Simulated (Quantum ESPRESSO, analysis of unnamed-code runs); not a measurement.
Computed results, one entry a study. Some values are withheld and marked by numbers in brackets.

## KBr (Fm-3m):O_Br (−1), modes by finite differences (Quantum ESPRESSO)

The cell holds 64 atoms: 32 K, 31 Br and 1 O. Cell: a = 13.343 Å, b = 13.343 Å, c = 13.343 Å, α = 90.0°, β = 90.0°, γ = 90.0°. It derives from KBr. Nearest the centre at fractional (0.250, 0.500, 0.500): O31 at 0.00 Å, K57 at 2.72 Å, K19 at 2.72 Å, K27 at 2.72 Å, K25 at 2.73 Å, K28 at 2.73 Å, K12 at 2.73 Å, Br53 at 4.71 Å. The cell carries charge −1.

```yaml
method: Quantum ESPRESSO plane-wave DFT, PBE, GBRV 1.5 PBE potentials; relaxation of all atoms of a defect supercell at fixed charge in a uniform background (and 2 further levels or steps)
program: Quantum ESPRESSO 7.5 and analysis of the unnamed code runs 0.2.0
settings_of_one_run: cutoff 612.256 eV, 264 bands, valence K: 9.0, Br: 7.0, O: 6.0 e, potential kinds K: us, Br: us, O: us
cost: 43 runs, 2.7 h in all on 4 MPI ranks of Arm Neoverse V2, shared host (the runs of this entry)
notes: Limits: harmonic modes at zero temperature, one cell at the zone centre, and PBE’s own bond lengths, which move frequencies by a few per cent; hydrogen in a bridge or a short hydrogen bond is strongly anharmonic, and modes on the outer displaced atoms depend on the cut.
atoms_displaced: 7
highest_modes: 224 (2 modes), 221, 135, 122 (3 modes) cm⁻¹
highest_mode_lies_on: [1]
```

Fill in the bracketed values.

[1] highest mode lies on (K32Br31O (O_Br)): O31, share 0.93. The highest mode lies at 224 cm⁻¹, with a share of 0.93 on O31.

[Logs are printed without paths, hosts, clocks, repeated set-up lines and the standing remarks that a program may print on its own settings, such as how far it seeks lower states.]

[Hosts, paths, dates, database ids (printed as entryN), source tags and the programs' standing remarks are cut or masked in the printed files.]
